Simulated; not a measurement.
# Simulated STM of V monolayer on Os(0001), started ferromagnetic, part 2 of 3

What would an STM show on V monolayer on Os(0001), started ferromagnetic at several biases?

Plane-wave DFT, PBE, built-in PAW (the session's first sound run).

So far, work function, upper face (eV): step 2 (relaxation) 4.47; step 3 (images and spectra) 4.40.

### Step 4. Another functional: hamiltonian.xc = "rpbe"

This step: plane-wave DFT, RPBE, built-in PAW; Tersoff-Hamann images, but for the change named below.

The geometry is kept and the functional is RPBE; other changes against the main runs: but for the change named below files.

input.yaml reads:

```yaml
crystal:
  lattice:
    - [5.48, 0.0, 0.0]
    - [1.37, 2.3729096064, 0.0]
    - [0.0, 0.0, 25.65292]
  atoms:
    - { symbol: Os, position: [0.0, 0.0, 0.3313462951] }
    - { symbol: Os, position: [0.5, 0.0, 0.3313462951] }
    - { symbol: Os, position: [0.33333333, 0.66666667, 0.4156731475] }
    - { symbol: Os, position: [0.83333333, 0.66666667, 0.4156731475] }
    - { symbol: Os, position: [1.1e-09, -1.1e-09, 0.4994725745] }
    - { symbol: Os, position: [0.5000000011, -1.1e-09, 0.4994725745] }
    - { symbol: Os, position: [0.3333333351, 0.6666666649, 0.5860892046] }
    - { symbol: Os, position: [0.8333333351, 0.6666666649, 0.5860892046] }
    - { symbol: V, position: [-1.84e-08, 1.84e-08, 0.6687840008], spin: 3.0 }
    - { symbol: V, position: [0.4999999816, 1.84e-08, 0.6687840008], spin: 3.0 }
magnetization:
  spin_polarized: true
kpoints:
  mp_grid: { grid: [12, 24, 1] }
hamiltonian:
  xc: rpbe
scf:
  occupations: { method: fermi_dirac, width: 0.05 }
  convergence: { dr2_threshold: 1.0e-09 }
  n_extra_bands: 22
efield:
  axis: 3
  dipole_correction: true
  ramp_position: 0.97
  ramp_width: 0.06
output:
  band_densities: [{ e_range: [-0.7, 0] }, { e_range: [0, 0.7] }]
  write_potential: true
  write_density: true
  volumetric_format: npy
```

Command:

```bash
> dft run input.yaml --threads 8 --pin off --max-ram 12288MiB --backend cpu --events-out ev --progress --plain --runs-dir out
```

Elapsed: 6.9 min, on 8 threads of Arm Neoverse N1, shared host; peak memory 5.6 GiB; 54 min of CPU time.

Numbers from this step:

```
energy at zero smearing        : -97010.9285 eV
total moment                   : 2.449 μB
work function, upper face      : 4.243 eV
work function, lower face      : 5.190 eV
dipole along the normal        : 0.06810 e·Å
decay constant at -0.7 V       : 1.093 Å⁻¹
decay constant at +0.7 V       : 1.013 Å⁻¹
step between the vacuum levels : -0.9476 eV
```

Tip height over the top atom over a1 and a2. Constant current at the density 8.128e-04 e/Å^3, sample bias -0.7 V.

Ten even steps from '0' (2.962 Å) to '9' (3.025 Å):
```
00257876310025787631
00247887420024788742
11247898631124789863
32347898743234789874
43357899864335789986
54457899875445789987
65457899976545789997
76567899987656789998
76667899987666789998
77667788887766778888
77667778877766777887
77777777777777777777
66677666666667766666
56677665445667766544
45667654334566765433
34567654323456765432
13467654211346765421
02467764200246776420
01357764200135776420
00357775300035777530
```
Columns: a1 from 0 to 0.95; rows upwards: a2 from 0 to 0.95.

Tip height over the top atom over a1 and a2. Constant current at the density 9.617e-04 e/Å^3, sample bias -0.7 V, tip polarisation 0.4 along the up spin.

Values in Å, 12 rows by 16 columns, each cell a mean:
```
2.975 2.980 2.991 3.004 3.012 3.008 2.997 2.984 2.975 2.980 2.991 3.004 3.012 3.008 2.997 2.984
2.981 2.982 2.991 3.005 3.015 3.014 3.005 2.992 2.981 2.982 2.991 3.005 3.015 3.014 3.005 2.992
2.989 2.986 2.992 3.005 3.017 3.019 3.013 3.001 2.989 2.986 2.992 3.005 3.017 3.019 3.013 3.001
2.998 2.992 2.995 3.004 3.017 3.021 3.019 3.009 2.998 2.992 2.995 3.004 3.017 3.021 3.019 3.009
3.004 2.998 2.998 3.004 3.014 3.019 3.019 3.014 3.004 2.998 2.998 3.004 3.014 3.019 3.019 3.014
3.007 3.002 3.000 3.004 3.010 3.015 3.017 3.014 3.007 3.002 3.000 3.004 3.010 3.015 3.017 3.014
3.006 3.003 3.002 3.002 3.006 3.008 3.010 3.009 3.006 3.003 3.002 3.002 3.006 3.008 3.010 3.009
3.002 3.002 3.002 3.002 3.002 3.002 3.001 3.001 3.002 3.002 3.002 3.002 3.002 3.002 3.001 3.001
2.995 2.998 3.001 3.002 3.000 2.997 2.993 2.992 2.995 2.998 3.001 3.002 3.000 2.997 2.993 2.992
2.985 2.991 2.998 3.002 3.000 2.994 2.987 2.983 2.985 2.991 2.998 3.002 3.000 2.994 2.987 2.983
2.978 2.986 2.996 3.003 3.003 2.996 2.986 2.978 2.978 2.986 2.996 3.003 3.003 2.996 2.986 2.978
2.974 2.981 2.993 3.003 3.007 3.000 2.989 2.978 2.974 2.981 2.993 3.003 3.007 3.000 2.989 2.978
```
Columns: a1 from 0 to 0.95; rows upwards: a2 from 0 to 0.95.

Tip height over the top atom over a1 and a2. Constant current at the density 1.335e-03 e/Å^3, sample bias +0.7 V.

Ten even steps from '_' (2.982 Å) to '@' (3.010 Å):
```
____::++##%%%%**==..____::++##%%%%**==..
....::++##%%%%##++::....::++##%%%%##++::
::..::++##%%@@%%**--::..::++##%%@@%%**--
--::--++##%%@@%%##++--::--++##%%@@%%##++
==----++##%%@@@@%%**==----++##%%@@@@%%**
++====++##%%@@@@%%##++====++##%%@@@@%%##
**++++**##%%@@@@@@%%**++++**##%%@@@@@@%%
##******##%%@@@@@@%%##******##%%@@@@@@%%
%%########%%@@@@@@%%%%########%%@@@@@@%%
%%########%%%%%%%%%%%%########%%%%%%%%%%
%%%%######%%%%%%%%%%%%%%######%%%%%%%%%%
####%%%%%%##############%%%%%%##########
**####%%%%####********####%%%%####******
++**##%%%%##**++++++++**##%%%%##**++++++
==++####%%##**++==--==++####%%##**++==--
--==**##%%##**==--::--==**##%%##**==--::
::--++######**==::..::--++######**==::..
..::==**####**==::....::==**####**==::..
__..--**##%%##++::____..--**##%%##++::__
__..--++##%%##++--..__..--++##%%##++--..
```
Columns: a1 from 0 to 0.95; rows upwards: a2 from 0 to 0.95.

Tip height over the top atom over a1 and a2. Constant current at the density 9.903e-04 e/Å^3, sample bias +0.7 V, tip polarisation 0.4 along the up spin.

Ten even steps from '0' (2.988 Å) to '9' (3.006 Å):
```
00257886410025788641
11257887521125788752
21257898632125789863
32357898753235789875
53457899865345789986
65567899876556789987
76667899987666789998
77777899987777789998
87778899988777889998
88888888888888888888
88888888888888888888
78888877777888887777
77888876667788887666
67888876556788887655
56788875435678887543
35788875323578887532
23678875212367887521
12578875211257887521
01468875200146887520
01367876310136787631
```
Columns: a1 from 0 to 0.95; rows upwards: a2 from 0 to 0.95.

Site moment by atom:

```
atom  site moment (μB)
 Os1            -0.014
 Os2            -0.014
 Os3             0.008
 Os4             0.008
 Os5             0.002
 Os6             0.002
 Os7            -0.044
 Os8            -0.044
  V9             0.917
 V10             0.917
```

The work function comes to 4.24 eV, -0.16 eV from the first level.

### Step 5. Another functional: hamiltonian.xc = "lda"

This step: plane-wave DFT, LDA, built-in PAW; Tersoff-Hamann images, but for the change named below.

The geometry is kept and the functional is LDA; other changes against the main runs: but for the change named below files.

input.yaml: that of step 4 with these lines changed.

```diff
@@ -21,3 +21,3 @@
 hamiltonian:
-  xc: rpbe
+  xc: lda
 scf:
```

Wall time 8.9 min (8 threads); peak memory 5.6 GiB; 67 min of CPU time.

This step gave:

* energy at zero smearing: -94662.7831 eV
* total moment: 1.890 μB
* work function, upper face: 4.708 eV
* work function, lower face: 5.669 eV
* dipole along the normal: 0.06903 e·Å
* decay constant at -0.7 V: 1.155 Å⁻¹
* decay constant at +0.7 V: 1.095 Å⁻¹
* step between the vacuum levels: -0.9606 eV

Tip height over the top atom over a1 and a2. Constant current at the density 1.031e-03 e/Å^3, sample bias -0.7 V.

Values in Å, 12 rows by 16 columns, each cell a mean:
```
2.977 2.981 2.992 3.003 3.010 3.007 2.997 2.985 2.977 2.981 2.992 3.003 3.010 3.007 2.997 2.985
2.983 2.983 2.992 3.003 3.012 3.012 3.004 2.992 2.983 2.983 2.992 3.003 3.012 3.012 3.004 2.992
2.989 2.987 2.993 3.003 3.014 3.016 3.011 3.001 2.989 2.987 2.993 3.003 3.014 3.016 3.011 3.001
2.998 2.993 2.996 3.003 3.014 3.018 3.015 3.008 2.998 2.993 2.996 3.003 3.014 3.018 3.015 3.008
3.004 2.999 2.999 3.004 3.012 3.017 3.016 3.012 3.004 2.999 2.999 3.004 3.012 3.017 3.016 3.012
3.007 3.002 3.001 3.004 3.009 3.013 3.014 3.012 3.007 3.002 3.001 3.004 3.009 3.013 3.014 3.012
3.006 3.004 3.003 3.004 3.006 3.007 3.008 3.008 3.006 3.004 3.003 3.004 3.006 3.007 3.008 3.008
3.001 3.002 3.003 3.003 3.003 3.002 3.001 3.001 3.001 3.002 3.003 3.003 3.003 3.002 3.001 3.001
2.995 2.999 3.002 3.003 3.001 2.997 2.994 2.993 2.995 2.999 3.002 3.003 3.001 2.997 2.994 2.993
2.986 2.993 3.000 3.004 3.002 2.995 2.988 2.984 2.986 2.993 3.000 3.004 3.002 2.995 2.988 2.984
2.980 2.987 2.997 3.003 3.003 2.997 2.988 2.980 2.980 2.987 2.997 3.003 3.003 2.997 2.988 2.980
2.977 2.983 2.994 3.003 3.007 3.001 2.990 2.980 2.977 2.983 2.994 3.003 3.007 3.001 2.990 2.980
```
Columns: a1 from 0 to 0.95; rows upwards: a2 from 0 to 0.95.

Tip height over the top atom over a1 and a2. Constant current at the density 1.269e-03 e/Å^3, sample bias -0.7 V, tip polarisation 0.4 along the up spin.

Ten even steps from '0' (2.983 Å) to '9' (3.015 Å):
```
00246775310024677531
00246886420024688642
10246887531024688753
21246898642124689864
32246899753224689975
43346899864334689986
54346899975434689997
65456899986545689998
65556789986555678998
75555788887555578888
65555677776555567777
65555566666555556666
55555555555555555555
45555554444555555444
34555543333455554333
23455543222345554322
12355543111235554311
01355553100135555310
00246653100024665310
00246764200024676420
```
Columns: a1 from 0 to 0.95; rows upwards: a2 from 0 to 0.95.

Tip height over the top atom over a1 and a2. Constant current at the density 1.264e-03 e/Å^3, sample bias +0.7 V.

Ten even steps from '_' (2.990 Å) to '@' (3.007 Å):
```
____::==##%%##++--..____::==##%%##++--..
....::==##%%%%##==::....::==##%%%%##==::
....::==##%%%%%%++--....::==##%%%%%%++--
::::::==##%%@@%%##==::::::==##%%@@%%##==
==::--==##%%@@@@%%++==::--==##%%@@@@%%++
++====++##%%@@@@%%##++====++##%%@@@@%%##
**++==++##%%@@@@@@##**++==++##%%@@@@@@##
##++++++##%%@@@@@@%%##++++++##%%@@@@@@%%
##**++**##%%%%@@@@%%##**++**##%%%%@@@@%%
####****####%%%%%%%%####****####%%%%%%%%
##############%%%%################%%%%##
########################################
****######****++++++****######****++++++
++++**####**++++====++++**####**++++====
==++++####**++==----==++++####**++==----
::==++**##**++==::::::==++**##**++==::::
..::==**##**++==::....::==**##**++==::..
..::==++####++==::....::==++####++==::..
__..--++####**==::____..--++####**==::__
__..::++######++::..__..::++######++::..
```
Columns: a1 from 0 to 0.95; rows upwards: a2 from 0 to 0.95.

Tip height over the top atom over a1 and a2. Constant current at the density 9.629e-04 e/Å^3, sample bias +0.7 V, tip polarisation 0.4 along the up spin.

Values in Å, 12 rows by 16 columns, each cell a mean:
```
2.9944 2.9950 2.9978 3.0006 3.0024 3.0016 2.9992 2.9960 2.9944 2.9950 2.9978 3.0006 3.0024 3.0016 2.9992 2.9960
2.9954 2.9956 2.9979 3.0006 3.0030 3.0027 3.0008 2.9978 2.9954 2.9956 2.9979 3.0006 3.0030 3.0027 3.0008 2.9978
2.9974 2.9968 2.9982 3.0006 3.0032 3.0038 3.0024 3.0000 2.9974 2.9968 2.9982 3.0006 3.0032 3.0038 3.0024 3.0000
2.9992 2.9984 2.9990 3.0007 3.0032 3.0040 3.0036 3.0018 2.9992 2.9984 2.9990 3.0007 3.0032 3.0040 3.0036 3.0018
3.0008 2.9999 3.0000 3.0008 3.0030 3.0039 3.0040 3.0030 3.0008 2.9999 3.0000 3.0008 3.0030 3.0039 3.0040 3.0030
3.0018 3.0008 3.0008 3.0010 3.0022 3.0032 3.0034 3.0031 3.0018 3.0008 3.0008 3.0010 3.0022 3.0032 3.0034 3.0031
3.0016 3.0015 3.0014 3.0019 3.0016 3.0016 3.0016 3.0016 3.0016 3.0015 3.0014 3.0019 3.0016 3.0016 3.0016 3.0016
3.0002 3.0010 3.0017 3.0020 3.0010 3.0005 3.0000 3.0000 3.0002 3.0010 3.0017 3.0020 3.0010 3.0005 3.0000 3.0000
2.9986 2.9998 3.0010 3.0019 3.0008 2.9996 2.9986 2.9979 2.9986 2.9998 3.0010 3.0019 3.0008 2.9996 2.9986 2.9979
2.9965 2.9984 3.0004 3.0018 3.0008 2.9992 2.9972 2.9958 2.9965 2.9984 3.0004 3.0018 3.0008 2.9992 2.9972 2.9958
2.9950 2.9968 2.9993 3.0010 3.0010 2.9994 2.9969 2.9950 2.9950 2.9968 2.9993 3.0010 3.0010 2.9994 2.9969 2.9950
2.9942 2.9958 2.9984 3.0007 3.0018 3.0002 2.9976 2.9950 2.9942 2.9958 2.9984 3.0007 3.0018 3.0002 2.9976 2.9950
```
Columns: a1 from 0 to 0.95; rows upwards: a2 from 0 to 0.95.

Site moment by atom:

```
atom  site moment (μB)
 Os1            -0.009
 Os2            -0.009
 Os3             0.006
 Os4             0.006
 Os5            -0.003
 Os6            -0.003
 Os7            -0.019
 Os8            -0.019
  V9             0.705
 V10             0.705
```

The work function comes to 4.71 eV, +0.31 eV from the first level.

### Step 6. A changed input

This step: plane-wave DFT, PBE, built-in PAW; Tersoff-Hamann images.

A run with a changed input: it repeats the earlier run that gave the images with kpoints.mp_grid.grid from [12, 24, 1] to [3, 6, 1]; its output block differs too.

input.yaml: that of step 5 with these lines changed.

```diff
@@ -19,5 +19,5 @@
 kpoints:
-  mp_grid: { grid: [12, 24, 1] }
+  mp_grid: { grid: [3, 6, 1] }
 hamiltonian:
-  xc: lda
+  xc: pbe
 scf:
```

Run time: 36 s. Hardware: 8 threads; peak memory 1.7 GiB; 4.4 min of CPU time.

```
                                                   quantity  this run  earlier run  difference
                             work function, upper face (eV)     4.446        4.398       0.047
                             work function, lower face (eV)     5.197        5.337       -0.14
                              dipole along the normal (e·Å)   0.05397      0.06745      -0.013
                                          total moment (μB)     2.317        2.281       0.035
                             decay constant at -0.7 V (Å⁻¹)     1.126        1.115       0.010
               corrugation at -0.7 V, setpoint from 3 Å (Å)   0.06056      0.04870       0.012
corrugation at -0.7 V, setpoint from 3 Å, polarised tip (Å)   0.05295      0.03714       0.016
                             decay constant at +0.7 V (Å⁻¹)     1.038        1.054      -0.016
               corrugation at +0.7 V, setpoint from 3 Å (Å)   0.02484      0.02762     -0.0028
```

What moves beyond 0.01 in its unit (for the dipole 0.5 % and 5e-5 e·Å, for corrugations under 0.1 Å a tenth of their size): dipole along the normal (-0.0135 e·Å), work function, lower face (-0.141 eV), work function, upper face (+0.0471 eV), corrugation at -0.7 V, setpoint from 3 Å, polarised tip (+0.0158 Å) and corrugation at -0.7 V, setpoint from 3 Å (+0.0119 Å), among others.

The change shows in the results, which are not taken further.

### Step 7. Varying the input: efield.ramp_width = 0.04 and efield.amplitude = 0.05

Another changed input: it repeats the earlier run that gave the images with efield.ramp_width from 0.06 to 0.04 and efield.amplitude to 0.05; its output block differs too.

input.yaml: that of step 6 with these lines changed.

```diff
@@ -19,3 +19,3 @@
 kpoints:
-  mp_grid: { grid: [3, 6, 1] }
+  mp_grid: { grid: [12, 24, 1] }
 hamiltonian:
@@ -30,3 +30,4 @@
   ramp_position: 0.97
-  ramp_width: 0.06
+  ramp_width: 0.04
+  amplitude: 0.05
 output:
```

The job ended after 6.4 min (8 threads; peak memory 5.6 GiB; 51 min of CPU time).

This step gave:

* energy at zero smearing: -96896.4020 eV
* total moment: 2.285 μB
* dipole along the normal: 0.1122 e·Å
* decay constant at -0.7 V: 1.130 Å⁻¹
* decay constant at +0.7 V: 1.070 Å⁻¹

(Continued in part 3 of 3.)

[Logs are printed without paths, hosts, clocks, repeated set-up lines and the standing remarks that a program may print on its own settings, such as how far it seeks lower states.]

[Hosts, paths, dates, database ids (printed as entryN), source tags and the programs' standing remarks are cut or masked in the printed files.]
